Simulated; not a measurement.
# A CdSe/CdS heterostructure: alignment and tunnelling, part 2 of 2

Wanted: offsets, T(E) and decay with thickness for CdSe/CdS. The lead is CdSe zinc blende(001) and the layer set into it CdS zinc blende(001), on a common net of side 4.2 Å (-4.2 % and +0.0 % against typed lattice constants near PBE's). Layer spacings come from each crystal relaxed along the normal on that net, and the joins take bond lengths estimated from both crystals. The first steps treat the bulk crystals alone. PBEsol has lattice constants of its own, so the true strain differs. A measured valence offset exists (0.42 eV, CdSe higher) and is compared at the end.

PBEsol DFT, plane waves, PAW files (the session's first sound run).

So far, slowest decay in the lead, at its filling level (Å⁻¹): step 6 (T(E) of the stack, stack CdSe 12 / CdS 2, barrier thickness …) 0.0483.

## Step 8: T(E) of the stack, stack CdSe 12 / CdS 6, barrier thickness 8.68 Å

System of this step: CdSe (12) / CdS (6). The cell holds 18 atoms: 6 Se, 9 Cd and 3 S. Cell: a = 4.200 Å, b = 4.200 Å, c = 27.469 Å, α = 85.6°, β = 85.6°, γ = 90.0°. Regions: 0: CdSe, 12 atoms (6 Se and 6 Cd); 1: CdS, 6 atoms (3 S and 3 Cd). The structure's axis is c.

input.yaml reads:

```yaml
crystal:
  lattice:
    - [4.2, 0.0, 0.0]
    - [0.0, 4.2, 0.0]
    - [2.1, 2.1, 27.3080931364]
  atoms:
    - { symbol: Se, position: [0.5, 0.0, 0.0] }
    - { symbol: Cd, position: [0.4712496715, 0.4712496715, 0.057500657] }
    - { symbol: Se, position: [-0.057500657, 0.442499343, 0.1150013141] }
    - { symbol: Cd, position: [-0.0862509856, -0.0862509856, 0.1725019711] }
    - { symbol: Se, position: [0.3849986859, -0.1150013141, 0.2300026282] }
    - { symbol: Cd, position: [0.3562483574, 0.3562483574, 0.2875032852] }
    - { symbol: Se, position: [-0.1725019711, 0.3274980289, 0.3450039422] }
    - { symbol: Cd, position: [-0.2012522996, -0.2012522996, 0.4025045993] }
    - { symbol: Se, position: [0.2699973718, -0.2300026282, 0.4600052563] }
    - { symbol: Cd, position: [0.2412470433, 0.2412470433, 0.5175059134] }
    - { symbol: Se, position: [-0.2875032852, 0.2124967148, 0.5750065704] }
    - { symbol: Cd, position: [-0.3162536137, -0.3162536137, 0.6325072274] }
    - { symbol: S, position: [0.1588675443, -0.3411324557, 0.6822649115] }
    - { symbol: Cd, position: [0.1330204417, 0.1330204417, 0.7339591166] }
    - { symbol: S, position: [-0.3928266609, 0.1071733391, 0.7856533217] }
    - { symbol: Cd, position: [-0.4186737634, -0.4186737634, 0.8373475269] }
    - { symbol: S, position: [0.055479134, -0.444520866, 0.889041732] }
    - { symbol: Cd, position: [0.0296320315, 0.0296320315, 0.9407359371] }
kpoints:
  mp_grid: { grid: [6, 6, 1] }
scf:
  occupations: { method: fermi_dirac, width: 0.02585 }
  max_iter: 120
hamiltonian:
  xc: pbesol
output:
  eigenvalues: true
  transmission:
    leads: [[5, 7]]
    kpoints: [[0.0, 0.0]]
    e_range: [-1.72, 2.18]
    de: 0.05
  write_potential: true
  write_density: true
  volumetric_format: npy
```

Run with:

```bash
$ dft run input.yaml --threads 4 --pin off --max-ram 16384MiB --backend cpu --events-out ev --progress --plain --runs-dir out
```

It took 57 s on 4 threads of Arm Neoverse V2, shared host; peak memory 2.5 GiB.

At the listed wavevectors the lead's channels close after -0.22 eV and open again at +0.28 eV (grid energies). At +0.48 eV, 0.2 eV over the upper of these grid energies, the mean transmission is 0.98, and at -0.42 eV it is 0.63. In the worse lead the potential repeats within 2 meV, which the program lets pass.

## Step 9: Transmission through the layer, stack CdSe 12 / CdS 8, barrier thickness 11.5 Å

System of this step: CdSe (12) / CdS (8). The cell holds 20 atoms: 6 Se, 10 Cd and 4 S. Its edges and angles: a = 4.200 Å, b = 4.200 Å, c = 30.131 Å, α = 90.0°, β = 90.0°, γ = 90.0°. Regions: 0: CdSe, 12 atoms (6 Se and 6 Cd); 1: CdS, 8 atoms (4 S and 4 Cd). The structure's axis is c.

input.yaml reads:

```yaml
crystal:
  lattice:
    - [4.2, 0.0, 0.0]
    - [0.0, 4.2, 0.0]
    - [0.0, 0.0, 30.1314334727]
  atoms:
    - { symbol: Se, position: [0.5, 0.0, 0.0] }
    - { symbol: Cd, position: [0.5, 0.5, 0.0521127977] }
    - { symbol: Se, position: [0.0, 0.5, 0.1042255955] }
    - { symbol: Cd, position: [0.0, 0.0, 0.1563383932] }
    - { symbol: Se, position: [0.5, 0.0, 0.2084511909] }
    - { symbol: Cd, position: [0.5, 0.5, 0.2605639886] }
    - { symbol: Se, position: [0.0, 0.5, 0.3126767864] }
    - { symbol: Cd, position: [0.0, 0.0, 0.3647895841] }
    - { symbol: Se, position: [0.5, 0.0, 0.4169023818] }
    - { symbol: Cd, position: [0.5, 0.5, 0.4690151796] }
    - { symbol: Se, position: [0.0, 0.5, 0.5211279773] }
    - { symbol: Cd, position: [0.0, 0.0, 0.573240775] }
    - { symbol: S, position: [0.5, 0.0, 0.6183361228] }
    - { symbol: Cd, position: [0.5, 0.5, 0.6651865379] }
    - { symbol: S, position: [0.0, 0.5, 0.7120369531] }
    - { symbol: Cd, position: [0.0, 0.0, 0.7588873683] }
    - { symbol: S, position: [0.5, 0.0, 0.8057377835] }
    - { symbol: Cd, position: [0.5, 0.5, 0.8525881986] }
    - { symbol: S, position: [0.0, 0.5, 0.8994386138] }
    - { symbol: Cd, position: [0.0, 0.0, 0.946289029] }
kpoints:
  mp_grid: { grid: [6, 6, 1] }
scf:
  occupations: { method: fermi_dirac, width: 0.02585 }
  max_iter: 120
hamiltonian:
  xc: pbesol
output:
  eigenvalues: true
  dos: { projected: true, e_range: [-5, 7], de: 0.05 }
  transmission:
    leads: [[5, 7]]
    kpoints: [[0.0, 0.0]]
    e_range: [-1.72, 2.18]
    de: 0.05
  write_potential: true
  write_density: true
  volumetric_format: npy
checkpoint:
  write: b8.run
  compress: false
  write_wavefunctions: false
```

It took 54 s on 4 threads; peak memory 2.7 GiB.

At the listed wavevectors the lead's channels close after -0.22 eV and open again at +0.28 eV (grid energies). At +0.48 eV, 0.2 eV over the upper of these grid energies, the mean transmission is 0.97, and at -0.42 eV it is 0.37. In the worse lead the potential repeats within 1.8 meV, which the program lets pass.

## Step 10: Comparing the runs

Times are for 4 threads of Arm Neoverse V2, shared host. The runs compared:

| no. | barrier thickness (Å) | potential step in the lower lead (meV) | time | memory (GiB) |
| --- | --- | --- | --- | --- |
| 1 | 3.03 | 2.1 | 35 s | 1.7 |
| 2 | 5.85 | 2.2 | 37 s | 2.0 |
| 3 | 8.68 | 2 | 57 s | 2.5 |
| 4 | 11.5 | 1.8 | 54 s | 2.7 |

The runs together. Table of transmission, mean over the listed wavevectors by energy, zero at the Fermi level:

| energy (eV) | 3.03 | 5.85 | 8.68 | 11.5 |
| --- | --- | --- | --- | --- |
| -1.5200 | 2.15 | 2.56 | 2.52 | 2.15 |
| -1.3200 | 2.27 | 2.26 | 2.98 | 2.25 |
| -1.2700 | 2.30 | 2.20 | 2.95 | 2.37 |
| -1.0700 | 2.37 | 1.99 | 2.24 | 2.94 |
| -1.0200 | 2.38 | 1.94 | 2.04 | 2.70 |
| -0.7700 | 2.41 | 1.73 | 1.38 | 1.20 |
| -0.5200 | 2.35 | 1.48 | 1.04 | 0.819 |
| -0.2700 | 0.827 | 0.180 | 0.0352 | 0.00662 |
| -0.0200 | 0 | 0 | 0 | 0 |
| 0.2300 | 0.995 | 0 | 0 | 0 |
| 0.4800 | 0.999 | 0.993 | 0.984 | 0.974 |
| 0.7300 | 0.999 | 0.994 | 0.989 | 0.986 |
| 0.9800 | 0.999 | 0.996 | 0.994 | 0.994 |
| 1.2300 | 1.000 | 0.998 | 0.997 | 0.998 |
| 1.4800 | 1.000 | 0.999 | 0.999 | 1.000 |
| 1.7300 | 1.000 | 0.999 | 1.000 | 1.000 |
| 1.9800 | 0.999 | 1.000 | 1.000 | 1.000 |

## Step 11: Band offsets

This step: Band offsets by the line-up of averaged potentials, PBEsol DFT, plane waves, PAW files.

The middles of both crystals in the thickest stack are taken as bulk-like. The averaged potential there ties each bulk run's band edges to one scale.

align.yaml reads:

```yaml
offset:
  left: { bulk: { run: CdSe.run }, window: [5.425, 11.636], period: 3.1405 }
  right: { bulk: { run: CdS.run }, window: [21.759, 25.592], period: 2.8233 }
  interface: { run: b8.run, axis: 3 }
```

Run with:

```bash
$ dft align-bands align.yaml -- --threads 4 --pin off
```

Elapsed: 0.07 s, on 4 threads.

Numbers from this step:

```yaml
valence_band_offset: -0.4055 eV
conduction_band_offset: 0.05734 eV
line_up_of_the_mean_potentials: -0.8363 eV
climb_of_the_potential_across_the_left_window: 0.001678 eV
climb_of_the_potential_across_the_right_window: -0.001600 eV
```

The valence offset is -0.41 eV. Inside the windows the averaged potential varies by 0.003 eV at most, within the program's limit of 0.03 eV. By hand: the valence edge lies +0.843 eV from the mean potential in the first crystal and +1.274 eV in the second, and the means differ by -0.836 eV across the join, so the offset is (+1.274) − (+0.843) + (-0.836) = -0.406 eV.

## Step 12: The alignment as a diagram

This step: Band alignment, PBEsol DFT, plane waves, PAW files.

No new run: the edges on one scale.

Band alignment, in eV, zero at the valence edge of the left side:

|  | conduction bottom | valence top |
| --- | --- | --- |
| CdSe (PBEsol) | 0.44 | 0.00 |
| CdS (PBEsol) | 0.49 | -0.41 |

## Step 13: Relaxing the interfaces

This step: PBEsol DFT, plane waves, PAW files.

The stack is relaxed at a fixed cell, since the spacings at the joins were only estimated. The total length stays as laid. The atoms in the middle of the lead are held.

Changes to input.yaml since step 9:

```diff
@@ -29,3 +29,3 @@
 scf:
-  occupations: { method: fermi_dirac, width: 0.02585 }
+  occupations: { method: fixed }
   max_iter: 120
@@ -34,15 +34,7 @@
 output:
-  eigenvalues: true
-  dos: { projected: true, e_range: [-5, 7], de: 0.05 }
-  transmission:
-    leads: [[5, 7]]
-    kpoints: [[0.0, 0.0]]
-    e_range: [-1.72, 2.18]
-    de: 0.05
-  write_potential: true
-  write_density: true
-  volumetric_format: npy
-checkpoint:
-  write: b8.run
-  compress: false
-  write_wavefunctions: false
+  eigenvalues: false
+  forces: true
+relax:
+  f_tol: 0.03
+  max_steps: 40
+  constraints: [{ sites: [2, 3, 4, 5, 6, 7, 8, 9] }]
```

Run with:

```bash
$ dft run input.yaml --threads 4 --pin off --max-ram 16384MiB --backend cpu --events-out ev --progress --plain --runs-dir out
```

It took 100 s on 4 threads; peak memory 2.6 GiB; 6.6 min of CPU time.

Relaxation path:

| step | energy less that of the first step (eV) | largest force component (eV/Å) |
| --- | --- | --- |
| 1 | 0.0000 | 0.2360 |
| 2 | -0.0108 | 0.1337 |
| 3 | -0.0130 | 0.0038 |
| 4 | -0.0130 | 0.0038 |

The run keeps the 4 symmetry operations that it works with, so distortions that break them were not tested.

The atoms that moved most (Å):

| atom | dx | dy | dz | length |
| --- | --- | --- | --- | --- |
| Cd20 | 0.000 | 0.000 | 0.057 | 0.057 |
| Cd14 | 0.000 | 0.000 | 0.053 | 0.053 |
| S19 | 0.000 | 0.000 | 0.052 | 0.052 |
| Cd16 | 0.000 | 0.000 | 0.052 | 0.052 |
| S15 | 0.000 | 0.000 | 0.052 | 0.052 |
| S17 | 0.000 | 0.000 | 0.051 | 0.051 |
| Cd18 | 0.000 | 0.000 | 0.051 | 0.051 |
| S13 | 0.000 | 0.000 | 0.050 | 0.050 |

This step gave:

* free energy: -117937.2526 eV
* Fermi energy: 7.383 eV

The largest force component on a free atom ends at 0.0038 eV/Å.

## Step 14: T(E) with relaxed joins, stack CdSe 12 / CdS 8, barrier thickness 11.5 Å

This step: PBEsol DFT, plane waves, PAW files; ballistic transmission by layer matching, the first crystal as both leads.

T(E) again on the relaxed positions.

input.yaml reads:

```yaml
crystal:
  lattice:
    - [4.2, 0.0, 0.0]
    - [0.0, 4.2, 0.0]
    - [0.0, 0.0, 30.1314334727]
  atoms:
    - { symbol: Se, position: [0.5, 0.0, 0.0001646198] }
    - { symbol: Cd, position: [0.5, 0.5, 0.0521573691] }
    - { symbol: Se, position: [0.0, 0.5, 0.1042255955] }
    - { symbol: Cd, position: [0.0, 0.0, 0.1563383932] }
    - { symbol: Se, position: [0.5, 0.0, 0.2084511909] }
    - { symbol: Cd, position: [0.5, 0.5, 0.2605639886] }
    - { symbol: Se, position: [0.0, 0.5, 0.3126767864] }
    - { symbol: Cd, position: [0.0, 0.0, 0.3647895841] }
    - { symbol: Se, position: [0.5, 0.0, 0.4169023818] }
    - { symbol: Cd, position: [0.5, 0.5, 0.4690151796] }
    - { symbol: Se, position: [0.0, 0.5, 0.5210114369] }
    - { symbol: Cd, position: [0.0, 0.0, 0.5730354072] }
    - { symbol: S, position: [0.5, 0.0, 0.6200045955] }
    - { symbol: Cd, position: [0.5, 0.5, 0.6669396114] }
    - { symbol: S, position: [0.0, 0.5, 0.7137522313] }
    - { symbol: Cd, position: [0.0, 0.0, 0.7606152577] }
    - { symbol: S, position: [0.5, 0.0, 0.8074390558] }
    - { symbol: Cd, position: [0.5, 0.5, 0.8542804395] }
    - { symbol: S, position: [0.0, 0.5, 0.9011748057] }
    - { symbol: Cd, position: [0.0, 0.0, 0.948167753] }
kpoints:
  mp_grid: { grid: [6, 6, 1] }
scf:
  occupations: { method: fermi_dirac, width: 0.02585 }
  max_iter: 120
hamiltonian:
  xc: pbesol
output:
  eigenvalues: true
  transmission:
    leads: [[5, 7]]
    kpoints: [[0.0, 0.0]]
    e_range: [-1.72, 2.18]
    de: 0.05
  write_potential: true
  write_density: true
  volumetric_format: npy
checkpoint:
  write: relaxed.run
  compress: false
  write_wavefunctions: false
```

Wall time 51 s (4 threads); peak memory 2.7 GiB; 3.3 min of CPU time.

Numbers from this step:

* free energy: -117937.2528 eV
* Fermi energy: 7.676 eV
* potential step in the lower lead: 6.1 meV

One spin. The transmission, mean over the listed wavevectors by energy, zero at the Fermi level:

| energy (eV) | transmission, mean over the listed wavevectors |
| --- | --- |
| -1.620 | 2.79 |
| -1.420 | 2.46 |
| -1.220 | 2.57 |
| -1.020 | 2.98 |
| -0.820 | 1.94 |
| -0.620 | 1.16 |
| -0.420 | 0.0499 |
| -0.220 | 0 |
| -0.020 | 0 |
| 0.180 | 0 |
| 0.380 | 0.887 |
| 0.580 | 0.938 |
| 0.780 | 0.963 |
| 0.980 | 0.981 |
| 1.180 | 0.992 |
| 1.380 | 0.998 |
| 1.580 | 1.000 |
| 1.780 | 1.000 |
| 1.980 | 0.999 |

At the listed wavevectors the lead's channels close after -0.27 eV and open again at +0.23 eV (grid energies). At +0.43 eV, 0.2 eV over the upper of these grid energies, the mean transmission is 0.91, and at -0.47 eV it is 0.88. In the worse lead the potential repeats within 6.1 meV, which the program lets pass.

## Step 15: Band offsets on the relaxed joins

This step: Band offsets by the line-up of averaged potentials, PBEsol DFT, plane waves, PAW files.

The spacings at the joins set the interface dipole, so the alignment is repeated on the relaxed stack.

align.yaml reads:

```yaml
offset:
  left: { bulk: { run: CdSe.run }, window: [5.425, 11.636], period: 3.1405 }
  right: { bulk: { run: CdS.run }, window: [21.759, 25.592], period: 2.8233 }
  interface: { run: relaxed.run, axis: 3 }
```

Run with:

```bash
$ dft align-bands align.yaml -- --threads 4 --pin off
```

Run time: 0.07 s. Hardware: 4 threads.

Numbers from this step:

```yaml
valence_band_offset: -0.3217 eV
conduction_band_offset: 0.1412 eV
line_up_of_the_mean_potentials: -0.7525 eV
climb_of_the_potential_across_the_left_window: 0.002026 eV
climb_of_the_potential_across_the_right_window: 0.001459 eV
```

The valence offset is -0.32 eV. Inside the windows the averaged potential varies by 0.0031 eV at most, within the program's limit of 0.03 eV. By hand: the valence edge lies +0.843 eV from the mean potential in the first crystal and +1.274 eV in the second, and the means differ by -0.752 eV across the join, so the offset is (+1.274) − (+0.843) + (-0.752) = -0.322 eV.

## Step 16: A check of the settings: output.transmission.temperature = 77.0

This step: PBEsol DFT, plane waves, PAW files; ballistic transmission by layer matching, the first crystal as both leads; changed: output.transmission.temperature = 77.0.

System of this step: CdSe (12) / CdS (2). The cell holds 14 atoms: 6 Se, 7 Cd and 1 S. Cell: a = 4.200 Å, b = 4.200 Å, c = 21.864 Å, α = 84.5°, β = 84.5°, γ = 90.0°. Regions: 0: CdSe, 12 atoms (6 Se and 6 Cd); 1: CdS, 2 atoms (1 S and 1 Cd). The structure's axis is c.

This run repeats an earlier one, its twin (the barrier run, CdSe 12 / CdS 2), with one setting changed (output.transmission.temperature; files written aside). It is meant to test how the leads' temperature enters. Where the input is shown as a difference, that is against the step before, not the twin.

input.yaml reads:

```yaml
crystal:
  lattice:
    - [4.2, 0.0, 0.0]
    - [0.0, 4.2, 0.0]
    - [2.1, 2.1, 21.6614124639]
  atoms:
    - { symbol: Se, position: [0.5, 0.0, 0.0] }
    - { symbol: Cd, position: [0.4637550575, 0.4637550575, 0.072489885] }
    - { symbol: Se, position: [-0.072489885, 0.427510115, 0.1449797699] }
    - { symbol: Cd, position: [-0.1087348275, -0.1087348275, 0.2174696549] }
    - { symbol: Se, position: [0.3550202301, -0.1449797699, 0.2899595399] }
    - { symbol: Cd, position: [0.3187752876, 0.3187752876, 0.3624494249] }
    - { symbol: Se, position: [-0.2174696549, 0.2825303451, 0.4349393098] }
    - { symbol: Cd, position: [-0.2537145974, -0.2537145974, 0.5074291948] }
    - { symbol: Se, position: [0.2100404601, -0.2899595399, 0.5799190798] }
    - { symbol: Cd, position: [0.1737955176, 0.1737955176, 0.6524089648] }
    - { symbol: Se, position: [-0.3624494249, 0.1375505751, 0.7248988497] }
    - { symbol: Cd, position: [-0.3986943673, -0.3986943673, 0.7973887347] }
    - { symbol: S, position: [0.0699413928, -0.4300586072, 0.8601172143] }
    - { symbol: Cd, position: [0.0373564871, 0.0373564871, 0.9252870259] }
kpoints:
  mp_grid: { grid: [6, 6, 1] }
scf:
  occupations: { method: fermi_dirac, width: 0.02585 }
  max_iter: 120
hamiltonian:
  xc: pbesol
output:
  eigenvalues: true
  transmission:
    leads: [[5, 7]]
    kpoints: [[0.0, 0.0]]
    e_range: [-1.72, 2.18]
    de: 0.05
    temperature: 77.0
  write_potential: true
  write_density: true
  volumetric_format: npy
```

Run with:

```bash
$ dft run input.yaml --threads 4 --pin off --max-ram 16384MiB --backend cpu --events-out ev --progress --plain --runs-dir out
```

The job ended after 35 s (4 threads; peak memory 1.7 GiB; 2.3 min of CPU time).

Numbers from this step:

| Property | Result |
| --- | --- |
| free energy | -90726.5847 eV |
| Fermi energy | 7.791 eV |
| potential step in the lower lead | 2.1 meV |

One spin. Table of transmission, mean over the listed wavevectors by energy, zero at the Fermi level:

| energy (eV) | transmission, mean over the listed wavevectors |
| --- | --- |
| -1.620 | 2.05 |
| -1.420 | 2.22 |
| -1.220 | 2.32 |
| -1.020 | 2.38 |
| -0.820 | 2.41 |
| -0.770 | 2.41 |
| -0.620 | 2.39 |
| -0.420 | 2.17 |
| -0.220 | 0.251 |
| -0.020 | 0 |
| 0.180 | 0 |
| 0.380 | 0.999 |
| 0.580 | 0.999 |
| 0.780 | 0.999 |
| 0.980 | 0.999 |
| 1.180 | 1.000 |
| 1.380 | 1.000 |
| 1.580 | 1.000 |
| 1.780 | 1.000 |
| 1.980 | 0.999 |

The temperature enters the conductance and not T(E) itself. No conductance was computed here for it to change.

## Step 17: Summary of results

| Quantity | Value |
| --- | --- |
| valence-band offset (barrier less lead) | -0.406 eV |
| conduction-band offset (barrier less lead) | 0.0573 eV |
| valence-band offset, relaxed joins | -0.322 eV |
| conduction-band offset, relaxed joins | 0.141 eV |

**Reading.** On joins as laid the valence offset is -0.41 eV and the conduction offset +0.06 eV. The second crystal's gap straddles the lead's (type I), so it is a barrier for electrons and for holes. The offsets join the lowest edges, whatever their valley, so carriers of one wavevector can meet a higher barrier. On relaxed joins the offsets are -0.32 and +0.14 eV, of the same type. Experiment puts the valence edge of CdSe 0.42 eV above that of CdS (optical data on thin nanoplatelets, through their offsets to CdTe; On the Rational Design of Core/(Multi)-Crown Type-II Heteronanoplatelets, 2023). This run gives +0.32 eV, within 0.1 eV of it. Strain and layer thickness needn't match the sample's. A semilocal functional narrows gaps, and that error enters the offsets. The transmission is the mean over the listed wavevectors alone, without spin-orbit coupling.

[Logs are printed without paths, hosts, clocks, repeated set-up lines and the standing remarks that a program may print on its own settings, such as how far it seeks lower states.]

[Hosts, paths, dates, database ids (printed as entryN), source tags and the programs' standing remarks are cut or masked in the printed files.]
